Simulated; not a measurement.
# YN (model cell, started as CsCl type): following an unstable mode

Wanted: the energy along a soft mode of YN (model cell, started as CsCl type) and the structure at the end.

Calculated with an electronic-structure code; DFT LDA, scalar-relativistic, plane waves, PAW.

Most raw output is cut from this account.

The structure was built from a prototype and need not be the compound's stable phase.

## (1) The structure

The structure is cubic, space group Pm-3m (No. 221). Conventional cell: a = 2.932 Å, b = 2.932 Å, c = 2.932 Å, α = 90.00°, β = 90.00°, γ = 90.00°. Y has 8 N at 2.54 Å nearest. N has 8 Y at 2.54 Å nearest. Farther neighbours and most contacts between anions are not listed.

## (2) Phonons on a q mesh

The cell comes from relaxations at this level that are not shown. Stability and thermal properties need the whole zone. Linear response on a 4×4×4 q mesh gives force constants as far as a supercell of that size would.

input.yaml reads:

```yaml
crystal:
  lattice:
    - [2.9320316301, 0.0, 0.0]
    - [0.0, 2.9320316301, 0.0]
    - [0.0, 0.0, 2.9320316301]
  atoms:
    - { symbol: "Y", position: [0.0, 0.0, 0.0] }
    - { symbol: "N", position: [0.5, 0.5, 0.5] }
kpoints:
  mp_grid: { grid: [12, 12, 12] }
hamiltonian:
  xc: lda
scf:
  occupations: { method: methfessel_paxton, width: 0.15 }
output:
  eigenvalues: true
phonons:
  method: dfpt
  qmesh: [4, 4, 4]
  temperatures: { t_max: 1000, t_step: 50 }
  qpath:
    path:
      - [[0.0, 0.0, 0.0], [0.0, 0.5, 0.0], [0.5, 0.5, 0.0], [0.0, 0.0, 0.0], [0.5, 0.5, 0.5], [0.0, 0.5, 0.0]]
      - [[0.5, 0.5, 0.5], [0.5, 0.5, 0.0]]
    npoints: 10
```

Launch:

```
> dft run input.yaml --threads 4 --pin off --max-ram 7168MiB --backend cpu --events-out ev --progress --plain --runs-dir out
```

The job ended after 1.7 min (4 threads of Intel Xeon Platinum 8259CL at 2.50GHz (Skylake/Cascade Lake), shared host; peak memory 1.1 GiB; 6.3 min of CPU time).

Numbers from this step:

| Quantity | Value |
| --- | --- |
| volume per atom | 12.60 Å³ |
| gap on the k-mesh | 0 eV |
| sum-rule residual before enforcement | 7.03e-5 eV/Å² |
| lowest frequency on the path | -271.3 cm⁻¹ |
| point group | m-3m |
| highest frequency on the path or at a solved wavevector | 551.5 cm⁻¹ |
| highest optical mode at the zone centre (no LO-TO term) | -213.6 cm⁻¹ |
| lowest optical zone-centre mode | -213.6 cm⁻¹ |
| lowest mode on the q mesh (acoustic modes at Γ apart) | -271.3 cm⁻¹ |

Frequencies (cm⁻¹) solved at each irreducible wavevector; negative means imaginary. Frequencies by wavevector, by row:

| q in reciprocal lattice units | star | mode 1 | mode 2 | mode 3 | mode 4 | mode 5 | mode 6 |
| --- | --- | --- | --- | --- | --- | --- | --- |
| 0 0 0 | 1 | -213.6 | -213.6 | -213.6 | 0 | 0 | 0 |
| 0 0 0.25 | 6 | -158 | -158 | 60.1 | 60.1 | 196.1 | 452.4 |
| 0 0 -0.5 | 3 | -153.9 | -153.9 | 182.4 | 182.4 | 275.2 | 551.5 |
| 0 0.25 0.25 | 12 | -145.8 | -84.4 | 162.8 | 167.1 | 341.9 | 470.5 |
| 0 0.25 -0.5 | 12 | -163 | -124.1 | 138.9 | 244.4 | 369.6 | 502.8 |
| 0 -0.5 -0.5 | 3 | -271.3 | -171.7 | 232.7 | 232.7 | 436.4 | 436.4 |
| 0.25 0.25 0.25 | 8 | 131.5 | 144.7 | 144.7 | 363.5 | 363.5 | 432.3 |
| 0.25 0.25 -0.5 | 12 | 117.9 | 124 | 225 | 327.4 | 384.6 | 475.9 |
| 0.25 -0.5 -0.5 | 6 | 100.2 | 216.9 | 216.9 | 339.9 | 445.6 | 445.6 |
| -0.5 -0.5 -0.5 | 1 | 202 | 202 | 202 | 458.2 | 458.2 | 458.2 |

Interpolated from a 4×4×4 q mesh. Phonon branches along the path, in cm⁻¹:

| point | branch 1 | branch 2 | branch 3 | branch 4 | branch 5 | branch 6 |
| --- | --- | --- | --- | --- | --- | --- |
| Γ | -214 | -214 | -214 | 0 | 0 | 0 |
| halfway | -158 | -158 | 60 | 60 | 196 | 452 |
| X | -154 | -154 | 182 | 182 | 275 | 552 |
| halfway | -163 | -124 | 139 | 244 | 370 | 503 |
| M | -271 | -172 | 233 | 233 | 436 | 436 |
| halfway | -146 | -84 | 163 | 167 | 342 | 470 |
| Γ | -214 | -214 | -214 | 0 | 0 | 0 |
| halfway | 132 | 145 | 145 | 364 | 364 | 432 |
| R | 202 | 202 | 202 | 458 | 458 | 458 |
| halfway | 118 | 124 | 225 | 327 | 385 | 476 |
| X | -154 | -154 | 182 | 182 | 275 | 552 |
| jump to R | 202 | 202 | 202 | 458 | 458 | 458 |
| halfway | 100 | 217 | 217 | 340 | 446 | 446 |
| M | -271 | -172 | 233 | 233 | 436 | 436 |

Symmetry leaves 10 wavevectors to solve. The lowest mode among them, the acoustic zeros apart, lies at q = (0, -0.5, -0.5) and is imaginary, 271.3i cm⁻¹, so the energy falls along it.

## (3) The mode frozen in, largest atomic shift 0 Å

The mode followed lies at Γ with frequency 213.6i cm⁻¹ and is 3-fold degenerate, one of the unstable modes though not the softest. At small amplitude the distorted cell has space group no. 38 by a symmetry search on the positions. The undistorted cell that holds it gives the zero of energy on the same k mesh.

input.yaml, the sections that differ from step 2:

```yaml
output:
  forces: true
  stress: true
  eigenvalues: true
# crystal, kpoints, hamiltonian, scf: as in step 2
# phonons: removed
```

Wall time 0.59 s (4 threads); peak memory 0.36 GiB; 1.5 s of CPU time.

This step gave:

| Item | Value |
| --- | --- |
| pressure | 9.66e-4 GPa |
| energy from the undistorted cell | 0 meV/atom |

The run ends at a pressure of 0.00 GPa.

## (4) The mode frozen in, largest atomic shift 0.22 Å

The atoms are moved along the unstable eigenvector, the largest shift by 0.22 Å, with the cell fixed.

input.yaml, the sections that differ from step 3:

```yaml
crystal:
  lattice:
    - [2.9320316301, 0.0, 0.0]
    - [0.0, 2.9320316301, 0.0]
    - [0.0, 0.0, 2.9320316301]
  atoms:
    - { symbol: "Y", position: [0.0, -0.0083589914, -0.0083589914] }
    - { symbol: "N", position: [0.5, 0.5530565531, 0.5530565531] }
# kpoints, hamiltonian, scf, output: as in step 3
```

Wall time 1.9 s (4 threads); peak memory 0.47 GiB; 6.6 s of CPU time.

Numbers from this step:

| Property | Result |
| --- | --- |
| pressure | 3.308 GPa |
| gap on the k-mesh | 0.1992 eV |
| energy from the undistorted cell | -17.22 meV/atom |

The energy, extrapolated to zero smearing, is -17.22 meV/atom against the undistorted cell.

The run ends at a pressure of 3.31 GPa, with forces up to 0.081 eV/Å.

## (5) Energy along the mode, all amplitudes (two of the runs are shown above)

An imaginary frequency means negative curvature, so the energy should fall and then rise again as anharmonic terms take over.

Numbers from this step:

* depth at the lowest point sampled: 17.22 meV/atom
* largest atomic shift at that point: 0.22 Å

Table of energy from the parent by largest atomic shift:

| largest atomic shift (Å) | energy from the parent (meV/atom) |
| --- | --- |
| 0.000 | 0 |
| 0.040 | -1.02 |
| 0.080 | -3.81 |
| 0.140 | -9.99 |
| 0.220 | -17.2 |
| 0.320 | -10.5 |
| 0.450 | 55.3 |

Displacement at unit largest shift by atom:

| atom | x (Å) | y (Å) | z (Å) | size |
| --- | --- | --- | --- | --- |
| Y1 | 0.000 | -0.111 | -0.111 | 0.157 |
| N2 | 0.000 | 0.707 | 0.707 | 1.000 |

The lowest of the steps tried is at 0.22 Å, 17.2 meV/atom below the parent; the bottom of the well need not coincide with a step.

## (6) Relaxation from the frozen mode

Starting from the lowest point found, all atoms and the cell are let go, so that strain and other modes of the same symmetry can join in.

Edit input.yaml of step 4 so:

```diff
@@ -18 +18,6 @@
   eigenvalues: true
+relax:
+  adjacent_minimum: "off"
+  f_tol: 0.002
+  max_steps: 120
+  cell: { stress_tol: 0.03 }
```

Elapsed: 46 s, on 4 threads; peak memory 0.52 GiB; 2.9 min of CPU time.

Relaxation path:

| step | energy less that of the first step (eV) | largest force component (eV/Å) | pressure (GPa) | volume (Å³) |
| --- | --- | --- | --- | --- |
| 1 | 0.0000 | 0.0571 | 3.31 | 25.21 |
| 2 | -0.0077 | 0.1382 | -2.92 | 26.28 |
| 3 | -0.0279 | 0.1346 | -3.21 | 26.45 |
| 4 | -0.1095 | 0.0831 | -2.73 | 26.87 |
| 5 | -0.2183 | 0.0131 | -2.28 | 27.33 |
| 6 | -0.3324 | 0.0865 | -1.82 | 27.75 |
| 7 | -0.4528 | 0.2363 | -0.07 | 27.79 |
| 8 | -0.5487 | 0.3277 | 2.91 | 27.20 |
| 9 | -0.5853 | 0.0348 | 0.11 | 27.25 |
| 10 | -0.5855 | 0.0100 | -0.37 | 27.33 |
| 11 | -0.5858 | 0.0003 | 0.00 | 27.27 |
| 12* | -0.7485 | 0.0205 | 4.46 | 27.27 |
| 13 | -0.7945 | 0.0014 | 1.41 | 27.81 |
| 14 | -0.7960 | 0.0005 | -0.58 | 28.13 |
| 15 | -0.7967 | 0.0006 | -0.02 | 28.05 |
| 16 | -0.7968 | 0.0009 | 0.03 | 28.04 |
| 17 | -0.7968 | 0.0000 | 0.00 | 28.05 |
| 18* | -0.8005 | 0.0001 | 0.17 | 28.05 |
| 19 | -0.8005 | 0.0001 | 0.01 | 28.08 |
| 20* | -0.8006 | 0.0001 | 0.01 | 28.08 |

Relaxation steps marked * repeat the geometry before them on a plane-wave basis chosen anew for their cell, so energy and pressure can jump there.

The run keeps the 4 symmetry operations that it works with, so distortions that break them were not tested.

| cell as run | before | after | change |
| --- | --- | --- | --- |
| a (Å) | 2.932 | 2.995 | +2.2 % |
| b (Å) | 2.932 | 3.290 | +12.2 % |
| c (Å) | 2.932 | 3.290 | +12.2 % |
| α (°) | 90.00 | 60.00 | -33.3 % |
| volume (Å³/atom) | 12.60 | 14.04 | +11.4 % |

The atoms that moved most (Å, as changes of fractional coordinates times the final cell):

| atom | dx | dy | dz | length |
| --- | --- | --- | --- | --- |
| Y1 | 0.000 | -0.212 | -0.212 | 0.300 |
| N2 | 0.000 | 0.212 | 0.212 | 0.300 |

The relaxed structure:

```cif
data_structure
_symmetry_space_group_name_H-M 'P 1'
_symmetry_Int_Tables_number 1
_cell_length_a 2.9952
_cell_length_b 3.2899
_cell_length_c 3.2899
_cell_angle_alpha 60.004
_cell_angle_beta 90.000
_cell_angle_gamma 90.000
_cell_volume 28.08
loop_
_atom_site_label
_atom_site_type_symbol
_atom_site_fract_x
_atom_site_fract_y
_atom_site_fract_z
_atom_site_occupancy
Y1 Y 0.00000 0.93901 0.93901 1
N2 N 0.50000 0.60568 0.60568 1
```

This step gave:

| Property | Result |
| --- | --- |
| pressure | 0.006966 GPa |
| volume per atom | 14.04 Å³ |
| gap on the k-mesh | 0.1105 eV |

The distorted start has space group Amm2; the relaxation ends in P-6m2.

## (7) The new phase in its own primitive cell

The relaxed structure is symmetrised, reduced to its primitive cell and relaxed tightly, as its phonons need.

input.yaml, the sections that differ from step 6:

```yaml
crystal:
  lattice:
    - [3.2899368696, 0.0, 0.0]
    - [-1.6449684348, 2.8491689059, 0.0]
    - [0.0, 0.0, 2.9951533118]
  atoms:
    - { symbol: "Y", position: [0.6666666667, 0.3333333333, 0.0] }
    - { symbol: "N", position: [0.3333333333, 0.6666666667, 0.5] }
kpoints:
  mp_grid: { grid: [12, 12, 10] }
relax:
  adjacent_minimum: "off"
  f_tol: 0.001
  max_steps: 60
  cell: { stress_tol: 0.01 }
# hamiltonian, scf, output: as in step 6
```

It took 3.8 s on 4 threads; peak memory 0.43 GiB.

Little changed from the start: no atom moved by 0.005 Å and no cell edge by 0.1 %.

Numbers from this step:

* pressure: 3.90e-4 GPa
* gap on the k-mesh: 0.1109 eV
* direct gap on mesh: 0.1109 eV

The forces vanish by symmetry and the pressure is 0.000 GPa, within the tolerances set. The cell now holds 14.04 Å³/atom.

## (8) Modes of the new phase, k-mesh 12×12×10

A relaxed structure may still be a saddle point, so its zone-centre modes are computed. No field response is asked.

input.yaml, the sections that differ from step 7:

```yaml
crystal:
  lattice:
    - [3.2899744337, 0.0, 0.0]
    - [-1.6449872168, 2.8492014373, 0.0]
    - [0.0, 0.0, 2.9953136973]
  atoms:
    - { symbol: "Y", position: [0.6666666667, 0.3333333333, 0.0] }
    - { symbol: "N", position: [0.3333333333, 0.6666666667, 0.5] }
output:
  eigenvalues: true
phonons:
  method: dfpt
# kpoints, hamiltonian, scf: as in step 7
# relax: removed
```

Elapsed: 9.7 s, on 4 threads; peak memory 0.61 GiB; 34 s of CPU time.

This step gave:

```
sum-rule residual before enforcement                    : 7.36e-5 eV/Å²
point group                                             : -6m2
highest optical mode at the zone centre (no LO-TO term) : 289.4 cm⁻¹
lowest optical zone-centre mode                         : -312.5 cm⁻¹
```

Patterns of degenerate modes are one choice out of their space. Modes at Γ, with each element's share of the kinetic energy (negative means imaginary):

| mode | frequency (cm⁻¹) | symmetry | Y % | N % |
| --- | --- | --- | --- | --- |
| 1 | -312.5 | A2'' | 14 | 86 |
| 2 | 0.0 | acoustic | 86 | 14 |
| 3 | 0.0 | acoustic | 86 | 14 |
| 4 | 0.0 | acoustic | 86 | 14 |
| 5 | 289.4 | E' | 14 | 86 |
| 6 | 289.4 | E' | 14 | 86 |

Displacements in mode 1 (-312.5 cm⁻¹), the largest set to 1:
```
Y1   0.00  0.00 -0.16
N2   0.00  0.00  1.00
```

Displacements in mode 5 (289.4 cm⁻¹), the largest set to 1:
```
Y1  -0.16  0.00  0.00
N2   1.00  0.00  0.00
```

Before it was imposed, the acoustic sum rule was missed by 7.4e-5 eV/Å². Small misses are needed for a sound result but don't prove that mesh and cutoff are converged. The lowest optical mode is imaginary, 312.5i cm⁻¹, so the energy falls along it.

## (9) The phases reached

The phases reached along the modes that were followed are set side by side.

Energies are those of the first relaxation, on the mesh of the frozen mode; space group, volume and gap are those of the last relaxation. Phases, by row:

| mode frozen in | space group | energy from parent (meV/atom) | volume (Å³/atom) | gap on mesh (eV) | lowest zone-centre optical mode (cm⁻¹) | largest shift (Å) |
| --- | --- | --- | --- | --- | --- | --- |
| parent | Pm-3m | 0 | 12.6 | 0 | – | – |
| q = (0, -0.5, -0.5), 271i cm⁻¹ | P4/nmm | -69.24 | 13.81 | 0 | -95.5 | 0.528 |
| q = (0, 0, 0), 214i cm⁻¹ | P4mm | -21.49 | 13.01 | 0 | -55.6 | 0.17 |
| q = (0, 0, 0), 214i cm⁻¹ | Fm-3m | -889.8 | 14 | 0 | 179.3 | 0 |
| q = (0, 0, 0), 214i cm⁻¹ | P-6m2 | -417.5 | 14.04 | 0.111 | -312.5 | 0.475 |

## (10) What came out

```
unstable mode of the parent                                                      : q = (0, 0, 0), 214i cm⁻¹
depth at the lowest point sampled                                                : 17.2 meV/atom
largest atomic shift at that point                                               : 0.22 Å
space group reached (within 0.01 Å)                                              : P-6m2
energy gained over the parent (first relaxation, on the mesh of the frozen mode) : 417 meV/atom
volume per atom, phase reached                                                   : 14.0 Å³
gap on the k-mesh, phase reached                                                 : 0.111 eV
lowest optical zone-centre mode, phase reached                                   : -312 cm⁻¹
highest optical mode at the zone centre (no LO-TO term), phase reached           : 289 cm⁻¹
```

What this shows: Along this mode the structure falls into P-6m2, 417 meV/atom below the parent. At the parent's cell the well is 17.22 meV/atom deep on the steps tried, with its lowest point at a shift of 0.22 Å. Relaxing atoms and cell changes the gain by +400.25 meV/atom against the lowest step (energies at zero smearing). Most of the total comes from this relaxation. The new phase still has an imaginary mode at the zone centre of its cell, so it is a saddle point on the way to a lower structure. Of the 4 patterns followed to their end from this parent, this one ends 472 meV/atom above the lowest, Fm-3m. Each path keeps the symmetry of its pattern, so a lower phase may lie along a pattern not tried. With no gap, or one that is small against the smearing, the frequencies hang on the k mesh and the smearing, most of all near Kohn anomalies. The starting cell was built on a prototype and not taken from a measurement, so the phase need not exist.

[Logs are printed without paths, hosts, clocks, repeated set-up lines and the standing remarks that a program may print on its own settings, such as how far it seeks lower states.]

[Hosts, paths, dates, database ids (printed as entryN), source tags and the programs' standing remarks are cut or masked in the printed files.]
